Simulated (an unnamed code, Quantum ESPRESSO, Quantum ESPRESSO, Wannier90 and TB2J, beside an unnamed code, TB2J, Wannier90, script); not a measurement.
# 1 ML Fe on Ta(001), 1 substrate layers: exchange couplings from Wannier functions

How far can couplings from a Wannier model of 1 ML Fe on Ta(001), 1 substrate layers be trusted?

Main program and level: Quantum ESPRESSO, Wannier90 and TB2J, beside the unnamed code; PBE, plane waves, collinear spins.

This account leaves out most program logs.

In doubt: couplings from runs with rigid moments are approximate, which would bear on exchange couplings and what follows from them.

## Step 1: The starting structure

The cell holds 2 atoms: 1 Ta and 1 Fe. Its edges and angles: a = 3.303 Å, b = 3.303 Å, c = 15.335 Å, α = 90.0°, β = 90.0°, γ = 90.0°. pseudomorphic film on a typed substrate lattice, hard-sphere layer spacings, unrelaxed, 14 A of vacuum. Vacuum lies along c.

 

## Step 2: Collinear state

Isotropic couplings come from the two spin channels of a collinear state, so this run has no spin–orbit coupling. It also sets the energy scale for the windows.

Starting order: parallel moments.

File scf.in:

```
&control
  calculation = 'scf', prefix = 'w', outdir = './tmp', pseudo_dir = './pseudo'
/
&system
  ibrav = 0, nat = 2, ntyp = 2
  ecutwfc = 77
  occupations = 'smearing', smearing = 'gauss', degauss = 0.009996
  nbnd = 29
  nspin = 2
  starting_magnetization(2) = 0.262
/
&electrons
  conv_thr = 1e-09, mixing_beta = 0.4, mixing_mode = 'plain', electron_maxstep = 100
/
CELL_PARAMETERS angstrom
 3.30256000 0.00000000 0.00000000
 0.00000000 3.30256000 0.00000000
 0.00000000 0.00000000 15.33526000
ATOMIC_SPECIES
 Ta 1.0 Ta.upf
 Fe 1.0 Fe.upf
ATOMIC_POSITIONS crystal
 Ta 0.00000000 0.00000000 0.45646400
 Fe 0.50000000 0.50000000 0.54353600
K_POINTS automatic
 4 4 1 0 0 0
```

The run is started by

```bash
$ OMP_NUM_THREADS=1 mpirun -n 2 pw.x -nk 2 -in scf.in > scf.out
```

This step gave:

```
Fermi energy           : 0.0508 eV
magnetization          : 1.84 μB
absolute magnetization : 4.01 μB
```

Spin moment in the sphere by atom:

```
atom  spin moment in the sphere (μB)
 Ta1                           -0.63
 Fe2                            2.75
```

The run ends ferrimagnetic, in the typed pattern.

## Step 3: Non-self-consistent run

This interface needs every point of a uniform mesh, without symmetry, and many empty states for the outer window.

File nscf.in:

```
&control
  calculation = 'nscf', prefix = 'w', outdir = './tmp', pseudo_dir = './pseudo', verbosity = 'low'
/
&system
  ibrav = 0, nat = 2, ntyp = 2
  ecutwfc = 77
  occupations = 'smearing', smearing = 'gauss', degauss = 0.009996
  nbnd = 89
  nspin = 2
  starting_magnetization(2) = 0.262
  nosym = .true., noinv = .true.
/
&electrons
  conv_thr = 1e-09, mixing_beta = 0.4, mixing_mode = 'plain', electron_maxstep = 100, diago_full_acc = .true.
/
CELL_PARAMETERS angstrom
 3.30256000 0.00000000 0.00000000
 0.00000000 3.30256000 0.00000000
 0.00000000 0.00000000 15.33526000
ATOMIC_SPECIES
 Ta 1.0 Ta.upf
 Fe 1.0 Fe.upf
ATOMIC_POSITIONS crystal
 Ta 0.00000000 0.00000000 0.45646400
 Fe 0.50000000 0.50000000 0.54353600
K_POINTS crystal
16
 0.0000000000 0.0000000000 0.0000000000 0.06250000
 0.0000000000 0.2500000000 0.0000000000 0.06250000
 0.0000000000 0.5000000000 0.0000000000 0.06250000
 ... (the rest of the uniform mesh)
```

The run is started by

```bash
$ OMP_NUM_THREADS=1 mpirun -n 2 pw.x -nk 2 -in nscf.in > nscf.out
```

## Step 4: The interface to Wannier90, spin up

Overlaps and projections are written for Wannier90; the same call with spin_component = 'down' serves the other channel.

File pw2wan.in:

```
&inputpp
  outdir = './tmp', prefix = 'w', seedname = 'w_up'
  write_mmn = .true., write_amn = .true., spin_component = 'up'
/
```

The run is started by

```bash
$ OMP_NUM_THREADS=1 mpirun -n 2 pw2wannier90.x -in pw2wan.in > pw2wannier90_up.out
```

## Step 5: Wannier90, spin up

The subspace is chosen for smoothness across the zone with the frozen states kept; with no localisation steps the functions are the projections of the trial orbitals on that subspace.

File w_up.win:

```
num_wann = 18
num_bands = 81
exclude_bands = 1-8
dis_win_max = 31.8
dis_froz_max = 3.05
dis_num_iter = 200
dis_conv_tol = 1e-7
dis_mix_ratio = 0.8
num_iter = 0
conv_tol = 1e-6
conv_window = 4
num_print_cycles = 50
guiding_centres = true
write_hr = true
write_xyz = true
begin projections
f=0.000000,0.000000,0.456464:s;p;d
f=0.500000,0.500000,0.543536:s;p;d
end projections
begin unit_cell_cart
ang
 3.30256000 0.00000000 0.00000000
 0.00000000 3.30256000 0.00000000
 0.00000000 0.00000000 15.33526000
end unit_cell_cart
begin atoms_frac
Ta 0.00000000 0.00000000 0.45646400
Fe 0.50000000 0.50000000 0.54353600
end atoms_frac
mp_grid = 4 4 1
begin kpoints
 0.0000000000 0.0000000000 0.0000000000
 0.0000000000 0.2500000000 0.0000000000
 0.0000000000 0.5000000000 0.0000000000
 ... (the rest of the uniform mesh)
end kpoints
```

The run is started by

```bash
$ OMP_NUM_THREADS=1 mpirun -n 2 wannier90.x w_up > wannier90_up.out
```

Wannier90's subspace iteration was stopped at its cap, which is common practice; the check of the interpolation is the first test of the model.

This step gave:

```yaml
gauge_invariant_spread: 16.75 Å²
diagonal_spread: 0.03790 Å²
off_diagonal_spread: 15.18 Å²
total_spread: 31.97 Å²
```

Interpolated by postw90 (geninterp) along a path through the zone, the model misses the run's bands near the Fermi energy by 42 meV r.m.s. (174 meV at most).

## Step 6: Wannier90, spin down

w_dn.win is the same file as w_up.win; the overlaps are those of the other spin channel.

The run is started by

```bash
$ OMP_NUM_THREADS=1 mpirun -n 2 wannier90.x w_dn > wannier90_dn.out
```

Wannier90's subspace iteration was stopped at its cap, which is common practice; the check of the interpolation is the first test of the model.

This step gave:

```
gauge-invariant spread : 16.99 Å²
diagonal spread        : 0.03310 Å²
off-diagonal spread    : 14.59 Å²
total spread           : 31.61 Å²
```

Interpolated by postw90 (geninterp) along a path through the zone, the model misses the run's bands near the Fermi energy by 16 meV r.m.s. (81 meV at most).

## Step 7: Couplings by TB2J, mesh 5×5×1

TB2J builds Green's functions from the two spin models and rotates the on-site exchange splitting of each magnetic atom.

The run is started by

```bash
$ OMP_NUM_THREADS=1 wann2J.py --posfile POSCAR --efermi 0.0508 --kmesh 5 5 1 --elements Fe --prefix_up w_up --prefix_down w_dn --emin -7.2 --nz 60 --rcut 8 --np 1 --output_path TB2J_results > tb2j.out
```

exchange.out, its first lines:

```text
==========================================================================================
Information:
Exchange parameters generated by TB2J 0.9.22
 Input from collinear Wannier90 data.
 Tight binding data from ./.
 Prefix of wannier function files:w_up and w_dn.
Warning: Please check if the noise level of Wannier function Hamiltonian to make sure it is much smaller than the exchange values.

Wannier90 WS interpolation: global ndegen Wigner-Seitz weights (scheme 1).

==========================================================================================
Cell (Angstrom):
3.30256000  0.00000000  0.00000000
0.00000000  3.30256000  0.00000000
0.00000000  0.00000000  15.33526000

==========================================================================================
Atoms:
(Note: charge and magmoms only count the wannier functions.)
Atom number        x             y             z       w_charge  w_magmom
Ta1             0.00000000    0.00000000    6.99999412    4.5524   -0.8225
Fe1             1.65128000    1.65128000    8.33526588    8.7408    2.7870
Total                                                    13.2931    1.9645

==========================================================================================
Orbitals used in decomposition:
The name of the orbitals for the decomposition:
Fe1 : ['orb_1', 'orb_2', 'orb_3', 'orb_4', 'orb_5', 'orb_6', 'orb_7', 'orb_8', 'orb_9']

==========================================================================================
Exchange:
    i      j          R        J_iso(meV)          vector          distance(A)
----------------------------------------------------------------------------------------
   Fe1   Fe1   (  0,   1,   0)  0.4993   ( 0.000,  3.303,  0.000)  3.303
J_iso:  0.4993
Combined J tensor (meV) [J = Jiso*I + DMI_antisymmetric + Jani_symmetric]:
[[0.499 0.    0.   ]
 [0.    0.499 0.   ]
 [0.    0.    0.499]]
----------------------------------------------------------------------------------------
   Fe1   Fe1   (  1,   0,   0)  0.4993   ( 3.303,  0.000,  0.000)  3.303
J_iso:  0.4993
Combined J tensor (meV) [J = Jiso*I + DMI_antisymmetric + Jani_symmetric]:
[[0.499 0.    0.   ]
 [0.    0.499 0.   ]
 [0.    0.    0.499]]
----------------------------------------------------------------------------------------
   Fe1   Fe1   ( -1,   0,   0)  0.4993   (-3.303,  0.000,  0.000)  3.303
J_iso:  0.4993
Combined J tensor (meV) [J = Jiso*I + DMI_antisymmetric + Jani_symmetric]:
[[0.499 0.    0.   ]
 [0.    0.499 0.   ]
 [0.    0.    0.499]]
----------------------------------------------------------------------------------------
   Fe1   Fe1   (  0,  -1,   0)  0.4993   ( 0.000, -3.303,  0.000)  3.303
J_iso:  0.4993
Combined J tensor (meV) [J = Jiso*I + DMI_antisymmetric + Jani_symmetric]:
[[0.499 0.    0.   ]
 [0.    0.499 0.   ]
 [0.    0.    0.499]]
```

## Step 8: Couplings by TB2J, mesh 7×7×1

A finer mesh tests the convergence of the sums.

The run is started by

```bash
$ OMP_NUM_THREADS=1 wann2J.py --posfile POSCAR --efermi 0.0508 --kmesh 7 7 1 --elements Fe --prefix_up w_up --prefix_down w_dn --emin -7.2 --nz 60 --rcut 8 --np 1 --output_path TB2J_results > tb2j.out
```

From the coarser to the finer mesh the mean of the nearest shell goes from 0.499 to 1.41 meV, so these sums are not converged.

## Step 9: The force theorem without a model

The same theorem can be summed over the plane-wave states with the whole exchange field, which needs no model and serves as the reference.

File input.yaml:

```yaml
crystal:
  lattice:
    - [3.30256, 0.0, 0.0]
    - [0.0, 3.30256, 0.0]
    - [0.0, 0.0, 15.33526]
  atoms:
    - { symbol: Ta, position: [0.0, 0.0, 0.456464] }
    - { symbol: Fe, position: [0.5, 0.5, 0.543536], spin: 2.8 }
magnetization:
  spin_polarized: true
kpoints:
  mp_grid: { grid: [4, 4, 1] }
scf:
  occupations: { method: fermi_dirac, width: 0.1 }
  max_iter: 120
hamiltonian:
  xc: pbe
output:
  eigenstates:
    nscf_kmesh: { grid: [8, 8, 1] }
    top_band: c43
    exchange_couplings: { magnetic: [{ species: Fe }], moments: rigid }
```

The run is started by

```bash
$ dft run input.yaml --threads 2 --pin off --max-ram 5120MiB --backend cpu --events-out ev --progress --plain --runs-dir out
```

The job ended after 16 s (2 threads; peak memory 0.47 GiB; 31 s of CPU time).

Both sets by shell (meV; means, or a range where the pairs of a shell differ clearly):

```
 pair  distance (Å)  pairs   TB2J  without a model
Fe-Fe         3.303      4   1.41            -3.70
Fe-Fe         4.671      4  -6.35            -10.9
Fe-Fe         6.605      4   1.03            0.652
```

## Step 10: Summary of results

| Property | Result |
| --- | --- |
| J of Fe-Fe at 4.671 Å, TB2J (E = −Σ J e·e, ordered pairs) | -6.35 meV |
| J of Fe-Fe at 4.671 Å, without a model | -10.9 meV |
| r.m.s. difference over the listed pairs | 59 % of the reference |

What this shows: For the strongest shell of the reference, Fe-Fe at 4.671 Å, TB2J gives -6.35 meV and the sum without a model -10.9 meV; over all listed pairs the two differ by 59 % of the reference (r.m.s.). The TB2J set misses by more than a quarter, so it isn't confirmed. TB2J takes the on-site part of the exchange splitting and leaves out spin-dependent hoppings, so its couplings hang on the Wannier functions; known faults of TB2J with misplaced Wannier centres can add to a miss. The reference is free of that choice, but its convergence in the mesh wasn't tested. Potentials (norm-conserving and PAW), meshes and smearings (0.136 and 0.1 eV) differ too, and the largest site moments are 2.75 and 2.56 μB. Summed over the listed shells with the signs of this state, the reference couplings are negative, so they speak against it. Ta carries a moment too, and its couplings are in neither set. Both rotate rigid moments at a frozen potential, which can miss size and sign. The typed state was kept; it was not shown to be the lowest, and a real sample may order otherwise.

[Logs and program files are shortened in this print: banners, set-up blocks, solver, clock and traceback lines can be left out without a mark of their own.]

[Logs are printed without paths, hosts, clocks, repeated set-up lines and the standing remarks that a program may print on its own settings, such as how far it seeks lower states.]

[Hosts, paths, dates, database ids (printed as entryN), source tags and the programs' standing remarks are cut or masked in the printed files.]

[Where a cell is said to come from a database of computed structures, the database is the Materials Project.]

[Lattice constants of own cells that a recipe calls measured were typed without a cited source.]

[This study's Quantum ESPRESSO runs used version 7.5.]
